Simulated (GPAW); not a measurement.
# Near-edge structure at the K K edge of K3ClO (Pm), part 2 of 5

Aim: the near-edge shape at the K K edge of K3ClO (Pm), and what the core hole does to it.

GPAW 26.7.0; X-ray absorption from dipole matrix elements to empty bands, plane-wave PAW LDA.

So far. Step 2 (Ground state of the crystal): The mesh shows a gap of 0.85 eV, so the hole is first treated in a charged cell, without the excited electron. Step 3 (Spectrum without a core hole, K atom 1): Main maxima below 30 eV (height): 4.4 eV (1.77), 5.8 eV (1.26), 8.6 eV (0.72), 15.7 eV (1.86) and 21.0 eV (1.19). A K edge sees empty p states on the absorber.

## (4) Spectrum without a core hole, K atom 2

This cheap baseline ignores the attraction of the hole: it shows the absorber's empty states as they are in the ground state. The data set with a hole of occupation 0 only carries the core orbital.

The absorber has 2 O at 2.57 Å (linear, site symmetry m).

Input file xas.py:

```python
import numpy as np
from ase import Atoms
from ase.parallel import parprint, paropen
from gpaw import GPAW, PW, FermiDirac, Mixer, MixerDif, setup_paths
from gpaw.test import gen
setup_paths.insert(0, '.')
gen('K', name='nch1s', xcname='LDA', corehole=(1, 0, 0), write_xml=True)
from gpaw.mpi import world
world.barrier()

atoms = Atoms('K3ClO',
    cell=[[5.14394718, 0, 0],
     [0, 5.13676547, 0],
     [-0.0409568, 0, 5.14652504]],
    scaled_positions=[[0.51601, 0, 0.02905632],
     [0.00297589, 0.5, 0.96900341],
     [0.04090824, 0, 0.50022143],
     [0.49837712, 0.5, 0.5016102],
     [0.01403075, 0, 0.00010864]],
    pbc=True)
atoms.calc = calc = GPAW(legacy_gpaw=True, mode=PW(500, force_complex_dtype=True), xc='LDA', setups={1: 'nch1s'},
    kpts={'size': (5, 5, 5), 'gamma': True}, occupations=FermiDirac(0.02),
    charge=0, mixer=Mixer(0.1, 5, 50), maxiter=150,
    convergence={'density': 0.0001, 'eigenstates': 1e-6}, txt='scf.txt')
energy = atoms.get_potential_energy() + calc.get_reference_energy()
ef = calc.get_fermi_level()
out = dict(energy=energy, fermi=ef, forces=atoms.get_forces().tolist())
parprint(f'all-electron energy {energy:.4f} eV, Fermi level {ef:.4f} eV')
ev = np.array([[calc.get_eigenvalues(k, s) for k in range(len(calc.get_ibz_k_points()))] for s in range(calc.get_number_of_spins())])
out['homo'], out['lumo'], out['counts'] = ev[ev < ef].max(), ev[ev > ef].min(), sorted(set((ev < ef).sum((0, 2)).tolist()))
out['filled'] = (ev[:, 0] < ef).sum(1).tolist()

from ase.units import Ha
from gpaw.xas import dipole_matrix_elements
nb = int(calc.get_number_of_electrons() / 2) + 84
top, nb = nb, nb + 8 + nb // 12
nscf = calc.fixed_density(kpts={'size': (3, 3, 3), 'gamma': True}, nbands=nb,
    convergence={'bands': top, 'eigenstates': 1e-5}, maxiter=60, txt='nscf.txt')
cell = atoms.cell.array
ops = [cell.T @ U.T @ np.linalg.inv(cell.T) for U in nscf.wfs.kd.symmetry.op_scc]
filled = [20]  # bands filled in the ground state, by spin
E = np.arange(-25, 34, 0.1)
fwhm = np.interp(E, [4, 25], [0.9, 3.5])
Y, X, zero, highest = 0, 0, 1e9, 1e9
for spin in range(nscf.get_number_of_spins()):
    wfs = nscf.wfs
    A = dipole_matrix_elements(wfs.setups[1])
    eps = np.zeros((wfs.kd.nibzkpts, nb))
    d = np.zeros((3, A.shape[1], wfs.kd.nibzkpts, nb), complex)
    for kpt in wfs.kpt_u:
        if kpt.s == spin and 1 in kpt.P_ani:
            eps[kpt.k] = kpt.eps_n * Ha
            d[:, :, kpt.k] = (kpt.weight * wfs.nspins / 2) ** 0.5 * np.inner(A, kpt.P_ani[1])
    world.sum(eps)
    world.sum(d)
    T = np.einsum('amkn,bmkn->abkn', d, d.conj()).real
    T = sum(np.einsum('ai,ijkn,bj->abkn', R, T, R) for R in ops) / len(ops)
    empty = np.ones_like(eps, bool) & (np.arange(nb) >= filled[spin])
    zero, highest = min(zero, eps[empty].min()), min(highest, eps[:, top - 1].min())
    lines = [(eps, T, empty)] if spin == 0 else lines + [(eps, T, empty)]
for eps, T, empty in lines:
    f = np.einsum('aakn->akn', T).reshape(3, -1)
    x = eps.ravel() - zero
    w = np.interp(x, E, fwhm) / 2.35482
    g = np.exp(-0.5 * ((E[:, None] - x) / w) ** 2) / (w * (2 * np.pi) ** 0.5)
    Y = Y + (f * empty.ravel()) @ g.T
    X = X + (f * ~empty.ravel()) @ g.T
out.update(E=E.round(2).tolist(), xas=Y.tolist(), xes=X.tolist(), zero=zero, valid=highest - zero, nk=len(eps), nb=nb)
for i in range(0, len(E), 10):
    parprint(f'{E[i]:7.2f}', *(f'{v:10.3e}' for v in Y[:, i]))
import json
with paropen('out.json', 'w') as f:
    json.dump(out, f)
```

Run with:

```console
OMP_NUM_THREADS=1 mpirun -n 4 gpaw python xas.py
```

Numbers of over 12 decimals in the logs are rounded to 6 here.

What it wrote:

```text
Input parameters:
  convergence: {density: 0.0001,
                eigenstates: 1e-06}
  kpts: {gamma: True,
         size: (5, 5, 5)}
  maxiter: 150
  mixer: {backend: pulay,
          beta: 0.1,
          method: separate,
          nmaxold: 5,
          weight: 50}
  mode: {ecut: 500.0,
         force_complex_dtype: True,
         name: pw}
  occupations: {fixmagmom: False,
                name: fermi-dirac,
[...]
*p    :     0.307696
*d    :     0.000000
--------------------------------

Diagonalizing with gridspacing h=0.050

state   all-electron     PAW
-------------------------------
3s:      -1.292727    -1.293301
3p:      -0.692304    -0.693571
*d:                    0.006385
*f:                    0.053587
-------------------------------
all-electron energy -63588.0636 eV, Fermi level 3.1124 eV
[...]
32.00  1.258e-06  1.098e-06  1.358e-06
  33.00  1.108e-06  8.796e-07  1.178e-06
[key lines of the parts left out:]
Converged after 19 iterations.
Dipole moment: (-9.604710, 0.000000, 0.210982) |e|*Ang
Free energy:    -19.015988
Fermi level: 3.11236
```

The job ended after 35 s (4 MPI ranks of Arm Neoverse V2, shared host; peak memory 0.26 GiB; 2.3 min of CPU time).

The K K spectrum, K atom 2, no core hole (energy from the lowest empty level; intensity scaled to a mean of 1 over the first 20 eV; polarised curves are means over the symmetry-equivalent atoms):

| E (eV) | isotropic | ε ∥ x | ε ∥ y | ε ∥ z |
| --- | --- | --- | --- | --- |
| -2.0 | 0.00 | 0.00 | 0.00 | 0.00 |
| -1.5 | 0.00 | 0.00 | 0.00 | 0.00 |
| -1.0 | 0.00 | 0.00 | 0.00 | 0.00 |
| -0.5 | 0.00 | 0.00 | 0.00 | 0.00 |
| 0.0 | 0.00 | 0.00 | 0.00 | 0.00 |
| 0.5 | 0.02 | 0.03 | 0.01 | 0.03 |
| 1.0 | 0.10 | 0.12 | 0.04 | 0.12 |
| 1.5 | 0.23 | 0.29 | 0.09 | 0.29 |
| 2.0 | 0.39 | 0.51 | 0.15 | 0.52 |
| 2.5 | 0.44 | 0.59 | 0.14 | 0.61 |
| 3.0 | 0.63 | 0.86 | 0.14 | 0.89 |
| 3.5 | 0.74 | 1.03 | 0.20 | 1.00 |
| 4.0 | 1.34 | 1.82 | 0.44 | 1.76 |
| 4.5 | 1.73 | 2.27 | 0.63 | 2.27 |
| 5.0 | 1.26 | 1.52 | 0.66 | 1.60 |
| 5.5 | 1.21 | 1.31 | 0.98 | 1.35 |
| 6.0 | 1.21 | 1.19 | 1.28 | 1.17 |
| 6.5 | 0.91 | 0.88 | 0.99 | 0.85 |
| 7.0 | 0.63 | 0.65 | 0.58 | 0.65 |
| 7.5 | 0.55 | 0.58 | 0.50 | 0.57 |
| 8.0 | 0.63 | 0.72 | 0.46 | 0.71 |
| 8.5 | 0.71 | 0.90 | 0.34 | 0.89 |
| 9.0 | 0.68 | 0.92 | 0.20 | 0.91 |
| 9.5 | 0.65 | 0.92 | 0.13 | 0.90 |
| 10.0 | 0.68 | 0.97 | 0.14 | 0.94 |
| 10.5 | 0.72 | 0.99 | 0.23 | 0.95 |
| 11.0 | 0.73 | 0.90 | 0.40 | 0.89 |
| 11.5 | 0.74 | 0.77 | 0.66 | 0.81 |
| 12.0 | 0.84 | 0.74 | 0.99 | 0.78 |
| 12.5 | 1.02 | 0.85 | 1.35 | 0.87 |
| 13.0 | 1.24 | 1.04 | 1.65 | 1.04 |
| 13.5 | 1.44 | 1.24 | 1.84 | 1.24 |
| 14.0 | 1.62 | 1.43 | 2.00 | 1.43 |
| 14.5 | 1.76 | 1.56 | 2.17 | 1.55 |
| 15.0 | 1.84 | 1.63 | 2.31 | 1.60 |
| 15.5 | 1.87 | 1.67 | 2.32 | 1.62 |
| 16.0 | 1.86 | 1.70 | 2.21 | 1.66 |
| 16.5 | 1.80 | 1.70 | 2.03 | 1.67 |
| 17.0 | 1.67 | 1.60 | 1.81 | 1.59 |
| 17.5 | 1.46 | 1.40 | 1.57 | 1.41 |
| 18.0 | 1.21 | 1.15 | 1.32 | 1.17 |
| 18.5 | 1.00 | 0.94 | 1.11 | 0.96 |
| 19.0 | 0.90 | 0.82 | 1.03 | 0.85 |
| 19.5 | 0.92 | 0.82 | 1.09 | 0.85 |
| 20.0 | 1.02 | 0.90 | 1.25 | 0.92 |
| 20.5 | 1.14 | 1.00 | 1.41 | 1.02 |
| 21.0 | 1.20 | 1.04 | 1.49 | 1.06 |
| 21.5 | 1.16 | 1.00 | 1.46 | 1.02 |
| 22.0 | 1.06 | 0.91 | 1.32 | 0.94 |
| 22.5 | 0.95 | 0.82 | 1.16 | 0.86 |
| 23.0 | 0.88 | 0.80 | 1.00 | 0.83 |
| 23.5 | 0.87 | 0.84 | 0.90 | 0.87 |
| 24.0 | 0.92 | 0.95 | 0.85 | 0.97 |
| 24.5 | 1.01 | 1.09 | 0.84 | 1.10 |
| 25.0 | 1.10 | 1.22 | 0.86 | 1.21 |
| 25.5 | 1.16 | 1.31 | 0.89 | 1.29 |
| 26.0 | 1.20 | 1.36 | 0.92 | 1.33 |
| 26.5 | 1.21 | 1.36 | 0.96 | 1.32 |
| 27.0 | 1.20 | 1.33 | 1.00 | 1.28 |
| 27.5 | 1.19 | 1.30 | 1.05 | 1.23 |
| 28.0 | 1.19 | 1.28 | 1.10 | 1.21 |
| 28.5 | 1.22 | 1.28 | 1.15 | 1.21 |
| 29.0 | 1.26 | 1.31 | 1.22 | 1.25 |
| 29.5 | 1.31 | 1.35 | 1.27 | 1.30 |
| 30.0 | 1.35 | 1.37 | 1.31 | 1.36 |
| 30.5 | 1.36 | 1.37 | 1.31 | 1.39 |
| 31.0 | 1.33 | 1.34 | 1.27 | 1.40 |

Main maxima below 30 eV (height): 4.4 eV (1.76), 5.8 eV (1.25), 8.6 eV (0.71), 15.6 eV (1.87) and 21.0 eV (1.20). 

The same matrix elements for filled bands give the K K emission of K atom 2 (ground-state approximation; energy from the lowest empty level, largest value 1):

| E (eV) | emission |
| --- | --- |
| -24.00 | 0.00 |
| -23.25 | 0.00 |
| -22.50 | 0.00 |
| -21.75 | 0.00 |
| -21.00 | 0.00 |
| -20.25 | 0.00 |
| -19.50 | 0.00 |
| -18.75 | 0.00 |
| -18.00 | 0.00 |
| -17.25 | 0.00 |
| -16.50 | 0.01 |
| -15.75 | 0.03 |
| -15.00 | 0.17 |
| -14.25 | 0.97 |
| -13.50 | 0.43 |
| -12.75 | 0.06 |
| -12.00 | 0.00 |
| -11.25 | 0.00 |
| -10.50 | 0.00 |
| -9.75 | 0.00 |
| -9.00 | 0.00 |
| -8.25 | 0.00 |
| -7.50 | 0.00 |
| -6.75 | 0.00 |
| -6.00 | 0.00 |
| -5.25 | 0.00 |
| -4.50 | 0.00 |
| -3.75 | 0.00 |
| -3.00 | 0.00 |
| -2.25 | 0.00 |
| -1.50 | 0.01 |
| -0.75 | 0.01 |
| 0.00 | 0.00 |
| 0.75 | 0.00 |
| 1.50 | 0.00 |
| 2.25 | 0.00 |
| 3.00 | 0.00 |

Emission maxima: -14.2 eV (1.00).

## (5) Reference energy of the supercell

The photon energy needs a difference of total energies, so the cell and mesh of the coming hole run are first run without a hole.

Input file scf.py:

```python
import numpy as np
from ase import Atoms
from ase.parallel import parprint, paropen
from gpaw import GPAW, PW, FermiDirac, Mixer, MixerDif, setup_paths
from gpaw.test import gen
setup_paths.insert(0, '.')
gen('K', name='nch1s', xcname='LDA', corehole=(1, 0, 0), write_xml=True)
from gpaw.mpi import world
world.barrier()

atoms = Atoms('K6Cl2O2',
    cell=[[5.10299038, 0, 5.14652504],
     [-5.14394718, 5.13676547, 0],
     [-5.14394718, -5.13676547, 0]],
    scaled_positions=[[0.02905632, 0.75652316, 0.75652316],
     [0.02905632, 0.25652316, 0.25652316],
     [0.96900341, 0.73301376, 0.23301376],
     [0.96900341, 0.23301376, 0.73301376],
     [0.50022143, 0.22965659, 0.22965659],
     [0.50022143, 0.7296566, 0.7296566],
     [0.5016102, 0.25161654, 0.75161654],
     [0.5016102, 0.75161654, 0.25161654],
     [0.00010864, 0.99303895, 0.99303895],
     [0.00010864, 0.49303895, 0.49303895]],
    pbc=True)
atoms.calc = calc = GPAW(legacy_gpaw=True, mode=PW(500, force_complex_dtype=True), xc='LDA', setups={0: 'nch1s'},
    kpts={'size': (3, 2, 2), 'gamma': True}, occupations=FermiDirac(0.02),
    charge=0, mixer=Mixer(0.1, 5, 50), maxiter=150,
    convergence={'density': 0.0001, 'eigenstates': 1e-6}, txt='scf.txt')
energy = atoms.get_potential_energy() + calc.get_reference_energy()
ef = calc.get_fermi_level()
out = dict(energy=energy, fermi=ef, forces=atoms.get_forces().tolist())
parprint(f'all-electron energy {energy:.4f} eV, Fermi level {ef:.4f} eV')
ev = np.array([[calc.get_eigenvalues(k, s) for k in range(len(calc.get_ibz_k_points()))] for s in range(calc.get_number_of_spins())])
out['homo'], out['lumo'], out['counts'] = ev[ev < ef].max(), ev[ev > ef].min(), sorted(set((ev < ef).sum((0, 2)).tolist()))
out['filled'] = (ev[:, 0] < ef).sum(1).tolist()
import json
with paropen('out.json', 'w') as f:
    json.dump(out, f)
```

Run with:

```console
OMP_NUM_THREADS=1 mpirun -n 4 gpaw python scf.py
```

What it wrote:

```text
Input parameters:
  convergence: {density: 0.0001,
                eigenstates: 1e-06}
  kpts: {gamma: True,
         size: (3, 2, 2)}
  maxiter: 150
  mixer: {backend: pulay,
          beta: 0.1,
          method: separate,
          nmaxold: 5,
          weight: 50}
  mode: {ecut: 500.0,
         force_complex_dtype: True,
         name: pw}
  occupations: {fixmagmom: False,
                name: fermi-dirac,
[...]
3s(2) :    -1.292727     0.968078
4s(1) :    -0.089213     0.996153
3p(6) :    -0.692304     0.721542
*p    :     0.307696
*d    :     0.000000
--------------------------------

Diagonalizing with gridspacing h=0.050

state   all-electron     PAW
-------------------------------
3s:      -1.292727    -1.293301
3p:      -0.692304    -0.693571
*d:                    0.006385
*f:                    0.053587
-------------------------------
all-electron energy -127176.1228 eV, Fermi level 3.0849 eV
[key lines of the parts left out:]
Converged after 17 iterations.
Dipole moment: (-2.597363, -0.000000, 0.421981) |e|*Ang
Free energy:    -38.027458
Fermi level: 3.08487
```

Run time: 15 s. Hardware: 4 MPI ranks; peak memory 0.24 GiB.

Reference energy: -127176.123 eV with the cores included.

(Part 2 of 5 ends here.)

[Banner, clock and machine lines of the logs are left out without a mark of their own.]

[Logs are printed without paths, hosts, clocks, repeated set-up lines and the standing remarks that a program may print on its own settings, such as how far it seeks lower states.]

[Hosts, paths, dates, database ids (printed as entryN), source tags and the programs' standing remarks are cut or masked in the printed files.]

[Lists of maxima count a maximum above −3 eV only where it reaches 4 % of the highest in the window and stands out from its surroundings by 2 % of it (1.5 % where it reaches 55 %); shoulders and weaker maxima are passed over, and of the rest the first, up to two pre-edge ones and the few strongest are named.]
